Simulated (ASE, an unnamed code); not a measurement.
**Random rock-salt alloy of MnO and NiO (512 atoms): cheaper and dearer calculations compared**

Aim: see how far forces, energy and pressure of random rock-salt alloy of MnO and NiO (512 atoms) move when the settings change, and what each change costs. A setting counts as converged where the r.m.s. difference of forces stays under 1 % of the r.m.s. force.

Program: the unnamed code. Level of theory: Kohn-Sham DFT, PBE, PAW (set soft_2), plane waves. Results are calculated unless marked as measured.

## Step 1: Starting point

The cell holds 512 atoms: 160 Ni, 256 O and 96 Mn. Cell: a = 17.110 Å, b = 17.110 Å, c = 17.110 Å, α = 90.0°, β = 90.0°, γ = 90.0°. It derives from MnO (rock-salt) and NiO, repeated 4×4×4. Rock-salt MnO, 4 x 4 x 4 conventional cells, 160 of 256 Mn sites given to Ni at random (x = 0.625), lattice by Vegard's rule (a = 4.277 Å); not relaxed, displaced by a Gaussian of 0.02 Å.

Before any run, some limits are plain. The host structure and its lattice constant were typed by rule, without a check against the phase diagram. Without a Hubbard term or exact exchange, open shells on Mn and Ni are likely too delocalised. Only the Γ point is sampled, in a cell whose shortest periodic width is 17 Å.

## Step 2: Plane-wave single point

This run is the reference for what follows, at a cutoff of 420 eV.

input.yaml

```yaml
crystal:
  lattice:
    - [17.11, 0.0, 0.0]
    - [0.0, 17.11, 0.0]
    - [0.0, 0.0, 17.11]
  atoms:
    - { symbol: Ni, position: [0.99918, 0.99737, 0.99944], spin: -2.0 }
    - { symbol: O, position: [0.12647, 0.0005, 0.99951] }
    - { symbol: Mn, position: [0.00058, 0.12511, 0.12282], spin: 4.5 }
    - { symbol: O, position: [0.12612, 0.12594, 0.12445] }
    - { symbol: Mn, position: [0.12439, 0.99827, 0.12549], spin: -4.5 }
    - { symbol: O, position: [0.99969, 0.99905, 0.12652] }
    - { symbol: Ni, position: [0.12583, 0.12565, 0.00127], spin: 2.0 }
    - { symbol: O, position: [0.99929, 0.12548, 0.99588] }
    - { symbol: Ni, position: [0.00079, 0.9978, 0.25063], spin: 2.0 }
    - { symbol: O, position: [0.12359, 0.00193, 0.25004] }
    - { symbol: Ni, position: [0.99926, 0.12495, 0.37581], spin: 2.0 }
    - { symbol: O, position: [0.1237, 0.12371, 0.37578] }
    - { symbol: Mn, position: [0.12565, 0.00101, 0.37511], spin: 4.5 }
    - { symbol: O, position: [0.99975, 9.0e-05, 0.37644] }
    - { symbol: Ni, position: [0.12324, 0.12426, 0.25152], spin: -2.0 }
    - { symbol: O, position: [0.99929, 0.12445, 0.25059] }
    - { symbol: Mn, position: [0.00084, 0.99995, 0.49993], spin: 4.5 }
    - { symbol: O, position: [0.1256, 0.00056, 0.49998] }
    - { symbol: Mn, position: [0.99946, 0.12493, 0.62343], spin: 4.5 }
    - { symbol: O, position: [0.12459, 0.12575, 0.62556] }
    - { symbol: Ni, position: [0.12465, 0.00188, 0.62507], spin: -2.0 }
    - { symbol: O, position: [0.99987, 0.999, 0.62761] }
    - { symbol: Ni, position: [0.12459, 0.12423, 0.49928], spin: 2.0 }
    - { symbol: O, position: [0.00025, 0.1241, 0.50151] }
    - { symbol: Ni, position: [0.99904, 0.99881, 0.75063], spin: -2.0 }
    - { symbol: O, position: [0.12507, 0.00073, 0.74954] }
    - { symbol: Ni, position: [0.00115, 0.12536, 0.87521], spin: -2.0 }
    - { symbol: O, position: [0.12485, 0.12603, 0.87223] }
    - { symbol: Mn, position: [0.12233, 0.00158, 0.87621], spin: 4.5 }
    - { symbol: O, position: [0.99848, 0.00032, 0.87364] }
    - { symbol: Ni, position: [0.12423, 0.12432, 0.75012], spin: -2.0 }
    - { symbol: O, position: [1.0e-05, 0.12506, 0.74992] }
    [... 474 atom lines left out ...]
    - { symbol: Mn, position: [0.75111, 0.87596, 0.87692], spin: 4.5 }
    - { symbol: O, position: [0.87545, 0.87527, 0.87623] }
    - { symbol: Ni, position: [0.87416, 0.7511, 0.87291], spin: -2.0 }
    - { symbol: O, position: [0.75103, 0.75293, 0.87317] }
    - { symbol: Ni, position: [0.87571, 0.87555, 0.74942], spin: 2.0 }
    - { symbol: O, position: [0.74806, 0.87414, 0.74992] }
magnetization:
  spin_polarized: true
kpoints:
  mp_grid: { grid: [1, 1, 1] }
hamiltonian:
  xc: pbe
scf:
  occupations: { method: gaussian, width: 0.025 }
output:
  forces: true
  stress: true
  populations: true
  dos:
    method: { smearing: { sigma: 0.08 } }
    de: 0.1
    projected: { site_lists: { Mn: [Mn], Ni: [Ni], O: [O] } }
  eigenvalues: true
  write_density: true
  write_potential: true
  volumetric_format: npy
  elf: true
```

Command:

```bash
> dft run input.yaml --threads 32 --pin off --max-ram 143360MiB --backend cuda --events-out ev --progress --plain --runs-dir out
```

Numbers of over 12 decimals in the logs are rounded to 6 here.

The log of the run:

```text
Engine: dft, aarch64-unknown-linux-gnu
Pseudopotentials: kind: paw
Pseudopotential: Ni, paw, valence charge 18, recommended cutoff 420 eV (normal), Ni.paw
Pseudopotential: O, paw, valence charge 6, recommended cutoff 420 eV (normal), O.paw
Pseudopotential: Mn, paw, valence charge 15, recommended cutoff 420 eV (normal), Mn.paw
Functional definition: PBE
  parameter kappa = 0.804
  parameter beta = 0.066725
  exchange = pbe_x(kappa = kappa, mu = beta*pi^2/3)
  correlation = pbe_c(beta = beta)
device memory: the entry about to start is reckoned to put 67.7 GiB on a device that reports 182.5 GiB free
GPU FFT provider: cuFFT
GPU libraries: cuBLAS 13.8.1, cuFFT 12.4.0, cuSOLVER 12.3.2
GPU matrix products: emulated (plane waves: as basis.precision tells), large ones in fixed point in workspaces of 1.00 GiB
Crystal: 512 atoms, lattice volume = 5008.988 Å³
Basis set: ecut = 420 eV, 97713 PW (Γ), exchange–correlation on 240×240×240 points (8 copies of the dense FFT grid, shifted against one another)
Bands: 3965, of which v1, the nominal top of the filled ones, is band 2928 counted from 1 (2927 counted from 0)
Symmetry: 1 space group operations
Space group: P1 (ITA 1), of the structure as read, at distance tolerance 1.7e-4 Å
Magnetic group: BNS 1.1 (UNI 1), of the structure as read, at distance tolerance 1.7e-4 Å
k-points: 1
Non-local potential: Ni, projectors of the file, l = 0: 3, l = 1: 2, l = 2: 3, l = 3: 1
Non-local potential: O, projectors of the file, l = 0: 2, l = 1: 2, l = 2: 1
Non-local potential: Mn, projectors of the file, l = 0: 3, l = 1: 2, l = 2: 3, l = 3: 1
PAW form: soft (Blöchl's): semilocal exchange-correlation on the pseudo side does not see the compensation charge
PAW one-centre angular grid: Ni, 590 points (default); XC on 64 Gauss nodes
PAW one-centre angular grid: O, 110 points (default); XC on 64 Gauss nodes
PAW one-centre angular grid: Mn, 590 points (default); XC on 64 Gauss nodes
Initial density: superposition of atomic densities (chi_scale 0.1, normalization cell, long waves 8 % of neutral atoms (reshape's long-wave potential 1.08 eV rms, cloud 2.05 Å wide))
Starting moments: Σ|m| = 752 μB on 256 of 512 sites
Initial wavefunctions: pseudopotential atomic-orbital guess
GPU buffer pool allocated for 1728000 grid points (all kernels)
GPU transforms: local potential and band sums: pruned to the plane-wave sphere, on 120×120×120
Functional: x = pbe(κ = 0.804, μ = 0.219515), c = pbe(β = 0.066725)
SCF iter   1: F=—  HF=-1454637.868094 eV  |F-HF|=—  |Δ(HF+E_count)|=         —  Δρ=2.96e-1 (↑2.96e-1 ↓2.92e-1)  dr2=3.53e4  dr2_m=1.20e3  M=-12.476 μB ∫|m|=341.298 μB  β_m=0.30  ethr=3.10e-3  ⟨swp⟩=4.0  Hψ=24976  notcnv=0  defer=321
preconditioner: auto → Kerker (q_TF=auto, 2.800 Å⁻¹)  [metal: Δε(μ)=0.005 eV  Ē_g=11.761 eV  σ=0.025 eV  W_gap=0.12  n_scr=1862 (ndim 8)  ℏωp=32.4 eV  f_vac=0.000  D(μ)=423.38/eV (n_scr^D=5040)]
spin=Collinear: Kerker preconditioning applied to the charge; magnetization (m = ρ↑ − ρ↓) channel mixes plain (no charge-response kernel on spin).
SCF iter   2: F=—  HF=-1453999.007079 eV  |F-HF|=—  |Δ(HF+E_count)|=    6.39e2  Δρ=2.06e-1 (↑2.06e-1 ↓2.01e-1)  dr2=1.28e4  dr2_m=5.33e2  M=-25.977 μB ∫|m|=439.688 μB  β_m=0.30  ethr=3.10e-3  ⟨swp⟩=10.0  Hψ=35207  notcnv=0  defer=1900
SCF iter   3: F=—  HF=-1453846.549515 eV  |F-HF|=—  |Δ(HF+E_count)|=    1.52e2  Δρ=2.36e-1 (↑2.36e-1 ↓2.20e-1)  dr2=2.30e4  dr2_m=4.18e2  M=-40.046 μB ∫|m|=574.104 μB  β_m=0.30  ethr=3.10e-3  ⟨swp⟩=6.5  Hψ=15830  notcnv=0  defer=1859
SCF iter   4: F=—  HF=-1453705.876319 eV  |F-HF|=—  |Δ(HF+E_count)|=    1.41e2  Δρ=1.40e-1 (↑1.36e-1 ↓1.40e-1)  dr2=3.41e3  dr2_m=2.98e2  M=-14.104 μB ∫|m|=573.268 μB  β_m=0.30  ethr=3.10e-3  ⟨swp⟩=3.5  Hψ=15400  notcnv=0  defer=1884
SCF iter   5: F=—  HF=-1453682.107511 eV  |F-HF|=—  |Δ(HF+E_count)|=    2.38e1  Δρ=8.40e-2 (↑7.09e-2 ↓8.40e-2)  dr2=6.33e2  dr2_m=1.30e2  M=-22.792 μB ∫|m|=580.130 μB  β_m=0.30  ethr=3.10e-3  ⟨swp⟩=7.5  Hψ=23243  notcnv=0  defer=1900
SCF iter   6: F=—  HF=-1453684.307238 eV  |F-HF|=—  |Δ(HF+E_count)|=    2.20e0  Δρ=9.82e-2 (↑9.82e-2 ↓7.98e-2)  dr2=2.06e3  dr2_m=1.11e2  M=-25.800 μB ∫|m|=598.906 μB  β_m=0.30  ethr=3.10e-3  ⟨swp⟩=8.0  Hψ=18497  notcnv=0  defer=1917
SCF iter   7: F=—  HF=-1453702.743855 eV  |F-HF|=—  |Δ(HF+E_count)|=    1.84e1  Δρ=9.05e-2 (↑9.05e-2 ↓7.91e-2)  dr2=1.62e3  dr2_m=1.15e2  M=-15.950 μB ∫|m|=626.965 μB  β_m=0.30  ethr=3.10e-3  ⟨swp⟩=7.0  Hψ=18979  notcnv=0  defer=1898
SCF iter   8: F=—  HF=-1453694.311251 eV  |F-HF|=—  |Δ(HF+E_count)|=    8.43e0  Δρ=6.25e-2 (↑6.25e-2 ↓5.50e-2)  dr2=4.07e2  dr2_m=8.20e1  M=-21.421 μB ∫|m|=641.444 μB  β_m=0.30  ethr=3.10e-3  ⟨swp⟩=6.0  Hψ=21700  notcnv=0  defer=1931
SCF iter   9: F=—  HF=-1453690.151126 eV  |F-HF|=—  |Δ(HF+E_count)|=    4.16e0  Δρ=3.83e-2 (↑3.83e-2 ↓3.69e-2)  dr2=1.88e2  dr2_m=4.07e1  M=-21.405 μB ∫|m|=652.601 μB  β_m=0.30  ethr=3.10e-3  ⟨swp⟩=3.0  Hψ=21058  notcnv=0  defer=1962
SCF iter  10: F=—  HF=-1453696.651770 eV  |F-HF|=—  |Δ(HF+E_count)|=    6.50e0  Δρ=4.18e-2 (↑4.18e-2 ↓3.36e-2)  dr2=1.88e2  dr2_m=3.27e1  M=-18.555 μB ∫|m|=658.637 μB  β_m=0.30  ethr=3.10e-3  ⟨swp⟩=3.5  Hψ=21311  notcnv=0  defer=1966
[...]
spin-set hold released at iteration 10 (site moments contracting): the magnetisation degrees of freedom join the quasi-Newton model from the next iteration; the mixer history was flushed
[...]
SCF iter  69: F=—  HF=-1453697.889189 eV  |F-HF|=—  |Δ(HF+E_count)|=   1.73e-7  Δρ=5.45e-6 (↑5.45e-6 ↓3.81e-6)  dr2=6.30e-6  dr2_m=4.44e-7  M=-22.004 μB ∫|m|=675.614 μB  β_m=0.18  ethr=6.24e-11  ⟨swp⟩=2.0  Hψ=11004  notcnv=0  defer=1968
SCF iter  70: F=—  HF=-1453697.889189 eV  |F-HF|=—  |Δ(HF+E_count)|=   6.57e-8  Δρ=5.90e-6 (↑5.90e-6 ↓1.58e-6)  dr2=4.54e-6  dr2_m=3.75e-7  M=-22.003 μB ∫|m|=675.613 μB  β_m=0.13  ethr=6.24e-11  ⟨swp⟩=1.5  Hψ=5969  notcnv=0  defer=1968
SCF iter  71: F=—  HF=-1453697.889189 eV  |F-HF|=—  |Δ(HF+E_count)|=   3.24e-8  Δρ=1.30e-6 (↑1.30e-6 ↓1.25e-6)  dr2=1.63e-6  dr2_m=3.02e-8  M=-22.004 μB ∫|m|=675.614 μB  β_m=0.20  ethr=6.24e-11  ⟨swp⟩=2.0  Hψ=6939  notcnv=0  defer=1968
SCF iter  72: F=—  HF=-1453697.889189 eV  |F-HF|=—  |Δ(HF+E_count)|=   1.09e-8  Δρ=3.58e-6 (↑3.58e-6 ↓1.95e-6)  dr2=2.26e-6  dr2_m=1.75e-7  M=-22.004 μB ∫|m|=675.614 μB  β_m=0.16  ethr=2.79e-11  ⟨swp⟩=1.5  Hψ=5969  notcnv=0  defer=1968
SCF iter  73: F=—  HF=-1453697.889189 eV  |F-HF|=—  |Δ(HF+E_count)|=   1.56e-8  Δρ=3.11e-6 (↑3.11e-6 ↓1.55e-6)  dr2=1.46e-6  dr2_m=1.23e-7  M=-22.004 μB ∫|m|=675.614 μB  β_m=0.13  ethr=2.79e-11  ⟨swp⟩=2.0  Hψ=5990  notcnv=0  defer=1968
SCF iter  74: F=—  HF=-1453697.889189 eV  |F-HF|=—  |Δ(HF+E_count)|=   2.26e-8  Δρ=1.31e-6 (↑1.31e-6 ↓8.48e-7)  dr2=4.34e-7  dr2_m=2.14e-8  M=-22.004 μB ∫|m|=675.614 μB  β_m=0.13  ethr=2.49e-11  ⟨swp⟩=2.0  Hψ=5975  notcnv=0  defer=1968
SCF iter  75: F=—  HF=-1453697.889189 eV  |F-HF|=—  |Δ(HF+E_count)|=   5.02e-7  Δρ=1.17e-6 (↑1.17e-6 ↓7.21e-7)  dr2=3.51e-7  dr2_m=1.77e-8  M=-22.004 μB ∫|m|=675.614 μB  β_m=0.16  ethr=7.42e-12  ⟨swp⟩=1.5  Hψ=5966  notcnv=0  defer=1968
SCF iter  76: F=—  HF=-1453697.889188 eV  |F-HF|=—  |Δ(HF+E_count)|=   1.17e-7  Δρ=1.52e-6 (↑1.52e-6 ↓7.71e-7)  dr2=3.07e-7  dr2_m=3.11e-8  M=-22.004 μB ∫|m|=675.614 μB  β_m=0.15  ethr=6.00e-12  ⟨swp⟩=1.5  Hψ=5964  notcnv=0  defer=1968
SCF iter  77: F=—  HF=-1453697.889188 eV  |F-HF|=—  |Δ(HF+E_count)|=   6.52e-9  Δρ=1.43e-6 (↑1.43e-6 ↓6.41e-7)  dr2=2.99e-7  dr2_m=2.37e-8  M=-22.004 μB ∫|m|=675.614 μB  β_m=0.13  ethr=5.24e-12  ⟨swp⟩=2.0  Hψ=6033  notcnv=0  defer=1968
SCF iter  78: F=-1453697.889188 eV  HF=-1453697.889188 eV  |F-HF|=6.59e-8  |Δ(HF+E_count)|=   5.82e-9  Δρ=4.94e-7 (↑4.22e-7 ↓4.94e-7)  dr2=7.52e-8  dr2_m=4.68e-9  M=-22.004 μB ∫|m|=675.614 μB  ethr=1.71e-12  ⟨swp⟩=15.5  Hψ=68129  notcnv=0
SCF 1 converged in 78 iterations: F = -1453697.889188 eV  dr2 = 7.52e-8
  greatest PAW one-centre occupation: 1.004 electrons in one spin orbital (limit 2), on the Mn atom at site 132 (counted from 0), in its partial waves of l = 1
some or all of what a close reads of its open shells is tried by no SCF: some or all of their fillings by name were not asked, since the model of its bands would take too long in so large a cell. Whether a lower state lies along it is not known (a run that goes on reads the state that it goes on from)
SCF converged after 78 iterations
Magnetization: -22.0039 μB (2916.9981 up, 2939.0019 down)
Absolute magnetization: 676.0240 μB (∫|ρ↑−ρ↓|, with the PAW one-centre terms)
Spin contamination: 337.3151 ħ² per cell (⟨S²⟩ above its minimum at these occupations)
Per-site moments (μB) at R_I (Å): [(-1.353233, 0.874072), (-0.088978, 0.870637), (3.891868, 0.886140), (-0.013958, 0.867777), (-3.868470, 0.879069), [...]
Free energy (F): -1453697.889188 eV
Harris-Foulkes:  -1453697.889188 eV  (|F-HF|=6.59e-8)
Internal energy: -1453697.803166 eV  (E = F + TS)
E sigma→0 (E₀):  -1453697.846177 eV
Entropy (-TS):   -0.086023 eV (-0.168 meV/atom)
Fermi energy:    14.109025 eV
--- Per-component energies (eV) ---
  E_band       = -76613.508554
  E_kinetic    = 117846.330031
  E_local      = -868298.367373  (includes V_loc(G=0)·N_el)
  E_nonlocal   = 139916.340250
  E_hartree    = 356408.195639
  E_xc         = -42682.971008
  E_vxc        = -54656.817452  (∫ρ·V_xc dr)
  E_paw        = -427541.736834  (= ΣΔE_a)
  E_vpaw       = -124238.022858  (= ΣTr[D̂ρ^β])
  E_aug_tail   = 0.673583  (compensation charges beyond the density's cutoff)
  E_ewald      = -729346.267454
  E_smearing   = -0.086023  (= −TS)
  E_closure    = 0.000000  (closes the sum)
  Σ components = -1453697.889188   (vs F -1453697.889188, Δ=0.00e0)
--- Forces (eV/Å), atoms counted from 1 ---
[... 512 lines of forces left out ...]
  max |Σ_I F_I| component: 2.23e-4 eV/Å
--- Stress (GPa, compression-positive) ---
        0.973297      -0.000884       0.047783
       -0.000884       1.188159       0.002505
        0.047783       0.002505       1.246606
  P = ⅓ Tr σ = 1.1360 GPa (11.360 kbar)
--- Band table (eV) ---
[... left out ...]
--- Löwdin populations: 512 sites ---
  site symbol       q [e]    m [muB]
[... 512 lines, one an atom, left out ...]
  spilling = 0.004901 (of n_electrons = 5856.000000)
```

It took 75 s on 1 × NVIDIA GB200 with 32 threads of Arm Neoverse V2, shared host; peak memory 5.7 GiB; 3.2 min of CPU time.

In the SCF lines HF is the Harris–Foulkes energy and dr2 the Hartree energy of the density residual, in eV; the loop may stop once dr2 is under the threshold and the program's other checks hold. Hψ counts applications of the Hamiltonian.

That memory is the host's; the program planned up to 67.7 GiB on the GPU. Forces of this run were stored rounded, and per-atom blocks of the log weren't kept.

The program notes that starting moments were not kept and the stability of the SCF solution was not settled.

Numbers from this run:

```yaml
free_energy: -1453697.8892 eV
free_energy_per_atom: -2839.2537 eV/atom
scf_cycles: 78
pressure: 1.136 GPa
r_m_s_force_component: 0.2534 eV/Å
longest_force: 1.468 eV/Å
fermi_energy: 14.11 eV
levels_partly_filled_by_over_2_per_cent: 19
total_moment: -22 μB
absolute_moment: 676 μB
spilling_of_the_projection: 0.004901
```

The r.m.s. force component of 0.25 eV/Å and the pressure of 1.1 GPa set the scale for the differences below.

## Step 3: Dispersion D3(BJ)

Semilocal functionals miss long-range dispersion, so a term for it is added. Such a term doesn't depend on the density, so the levels stay.

This step: Kohn-Sham DFT, PBE+D3(BJ), PAW (set soft_2), plane waves (unnamed code).

input.yaml, the sections that differ from step 2:

```yaml
hamiltonian:
  xc: pbe
  dispersion: d3bj
output:
  forces: true
  stress: true
  populations: intrinsic
  dos:
    method: { smearing: { sigma: 0.15 } }
    de: 0.1
    projected: { site_lists: { Mn: [Mn], Ni: [Ni], O: [O] } }
  eigenvalues: true
# crystal, magnetization, kpoints, scf: as in step 2
```

The log of the run:

```text
[...]
GPU FFT provider: cuFFT
GPU libraries: cuBLAS 13.8.1, cuFFT 12.4.0, cuSOLVER 12.3.2
[...]
Crystal: 512 atoms, lattice volume = 5008.988 Å³
Basis set: ecut = 420 eV, 97713 PW (Γ), exchange–correlation on 240×240×240 points (8 copies of the dense FFT grid, shifted against one another)
Bands: 3965, of which v1, the nominal top of the filled ones, is band 2928 counted from 1 (2927 counted from 0)
Symmetry: 1 space group operations
[...]
k-points: 1
[...]
Starting moments: Σ|m| = 752 μB on 256 of 512 sites
[...]
GPU buffer pool allocated for 1728000 grid points (all kernels)
[...]
SCF iter   1: F=—  HF=-1454756.278934 eV  |F-HF|=—  |Δ(HF+E_count)|=         —  Δρ=2.96e-1 (↑2.96e-1 ↓2.92e-1)  dr2=3.53e4  dr2_m=1.20e3  M=-12.476 μB ∫|m|=341.298 μB  β_m=0.30  ethr=3.10e-3
[...]
SCF iter   3: F=—  HF=-1453964.960355 eV  |F-HF|=—  |Δ(HF+E_count)|=    1.52e2  Δρ=2.36e-1 (↑2.36e-1 ↓2.20e-1)  dr2=2.30e4  dr2_m=4.18e2  M=-40.046 μB ∫|m|=574.104 μB  β_m=0.30  ethr=3.10e-3
[...]
SCF iter  10: F=—  HF=-1453815.062610 eV  |F-HF|=—  |Δ(HF+E_count)|=    6.50e0  Δρ=4.18e-2 (↑4.18e-2 ↓3.36e-2)  dr2=1.88e2  dr2_m=3.27e1  M=-18.555 μB ∫|m|=658.637 μB  β_m=0.30  ethr=3.10e-3
[...]
SCF iter  12: F=—  HF=-1453815.802261 eV  |F-HF|=—  |Δ(HF+E_count)|=    2.66e1  Δρ=3.95e-2 (↑3.95e-2 ↓3.13e-2)  dr2=1.57e2  dr2_m=2.83e1  M=-18.539 μB ∫|m|=662.336 μB  β_m=0.06  ethr=3.10e-3
[...]
SCF iter  77: F=—  HF=-1453816.300029 eV  |F-HF|=—  |Δ(HF+E_count)|=   6.52e-9  Δρ=1.43e-6 (↑1.43e-6 ↓6.41e-7)  dr2=2.99e-7  dr2_m=2.37e-8  M=-22.004 μB ∫|m|=675.614 μB  β_m=0.13  ethr=5.24e-12
SCF iter  78: F=-1453816.300029 eV  HF=-1453816.300029 eV  |F-HF|=6.64e-8  |Δ(HF+E_count)|=   4.42e-9  Δρ=4.93e-7 (↑4.22e-7 ↓4.93e-7)  dr2=7.54e-8  dr2_m=4.67e-9  M=-22.004 μB ∫|m|=675.614 μB  ethr=1.71e-12
WARN: dispersion: an atom stands within reach of a switch of its C6 between two reference coordination numbers of its element: through that C6 alone, e_disp changes by 0.025 eV or more while the distances to its neighbours run over a stretch of 0.05 Å that contains this geometry (sites counted from 0 in the run's list of atoms or, [...]
SCF 1 converged in 78 iterations: F = -1453816.300029 eV  dr2 = 7.54e-8
[...]
SCF converged after 78 iterations
Magnetization: -22.0039 μB (2916.9981 up, 2939.0019 down)
Absolute magnetization: 676.0240 μB (∫|ρ↑−ρ↓|, with the PAW one-centre terms)
[...]
Per-site moments (μB) at R_I (Å): [(-1.353233, 0.874072), (-0.088978, 0.870637), (3.891868, 0.886140), (-0.013958, 0.867777), (-3.868470, 0.879069), [...]
Free energy (F): -1453816.300029 eV
[...]
Internal energy: -1453816.214006 eV  (E = F + TS)
E sigma→0 (E₀):  -1453816.257017 eV
Entropy (-TS):   -0.086023 eV (-0.168 meV/atom)
Fermi energy:    14.109025 eV
[...]
Σ components = -1453816.300029   (vs F -1453816.300029, Δ=0.00e0)
--- Forces (eV/Å), atoms counted from 1 ---
[... 512 lines of forces left out ...]
  max |Σ_I F_I| component: 2.23e-4 eV/Å
--- Stress (GPa, compression-positive) ---
       -2.685727      -0.000450       0.047196
       -0.000450      -2.471481       0.002632
        0.047196       0.002632      -2.412412
  P = ⅓ Tr σ = -2.5232 GPa (-25.232 kbar)
--- Band table (eV) ---
[... left out ...]
--- intrinsic populations: 512 sites ---
  site symbol       q [e]    m [muB]
[... 512 lines, one an atom, left out ...]
  spilling = -0.000000 (of n_electrons = 5856.000000)
```

It took 71 s on 1 × NVIDIA GB200 with 32 threads; peak memory 5.5 GiB.

That memory is the host's; the program planned up to 67.7 GiB on the GPU.

The program notes that the dispersion model switches parameters near this geometry.

Forces differ from the reference by 3.4 meV/Å r.m.s., 1.3 % of their size; the pressure by -3.7 GPa. The program warns that the dispersion model switches parameters near this geometry, so part of the change in forces and pressure may be an artefact.

(Continued in part 2 of 3.)

[Logs are printed without paths, hosts, clocks, repeated set-up lines and the standing remarks that a program may print on its own settings, such as how far it seeks lower states.]

[Hosts, paths, dates, database ids (printed as entryN), source tags and the programs' standing remarks are cut or masked in the printed files.]
